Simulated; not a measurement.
Computed results, one entry a study.

## PtC (model cell, started as rocksalt type): phonons and vibrational spectra

The structure is cubic, space group Fm-3m (No. 225). The conventional cell has a = 4.417 Å, b = 4.417 Å, c = 4.417 Å, α = 90.00°, β = 90.00°, γ = 90.00°. Pt has 6 C at 2.21 Å nearest. Nearest to C lie 6 Pt at 2.21 Å. Farther neighbours are not listed.

```
method                                                  : DFT PBEsol, scalar-relativistic, plane waves, PAW
program                                                 : unnamed code
settings of one run                                     : cutoff 420 eV, 16×16×16 k-mesh, 4×4×4 q-mesh, Methfessel-Paxton occupations, smearing width 0.2 eV
cost                                                    : 5 runs, 4.3 min in all on 4 threads of Arm Neoverse V2, shared host (the runs of this entry)
notes                                                   : The structure was built from a prototype and need not be the compound’s stable phase. The program’s warnings: vibrations at or below zero. With no gap, or one that is small against the smearing, the frequencies hang on the k mesh and the smearing, most of all near Kohn anomalies. Spin-orbit coupling is left out, which can matter for the heavy elements here. The starting cell was built on a prototype and not taken from a measurement, so the phase need not exist. These are harmonic frequencies at zero temperature: anharmonic shifts, linewidths and thermal expansion are left out.
space group after relaxation (within 0.01 Å)            : Fm-3m
volume per atom                                         : 10.8 Å³
electronic character                                    : no gap on this mesh
highest optical mode at the zone centre (no LO-TO term) : -544 cm⁻¹
lowest optical zone-centre mode                         : -544 cm⁻¹
lowest mode on the q mesh (acoustic modes at Γ apart)   : -544 cm⁻¹
highest frequency on the path or at a solved wavevector : 498 cm⁻¹
imaginary modes on the 4×4×4 q mesh                     : yes
```

Modes are clearly imaginary (beyond 10i cm⁻¹) at 6 of the 8 irreducible wavevectors, most at Γ (543.7i cm⁻¹), so this structure is not a minimum of the energy. The optical modes at Γ form one degenerate level at -544 cm⁻¹ (negative means imaginary).

[Logs are printed without paths, hosts, clocks, repeated set-up lines and the standing remarks that a program may print on its own settings, such as how far it seeks lower states.]

[Hosts, paths, dates, database ids (printed as entryN), source tags and the programs' standing remarks are cut or masked in the printed files.]
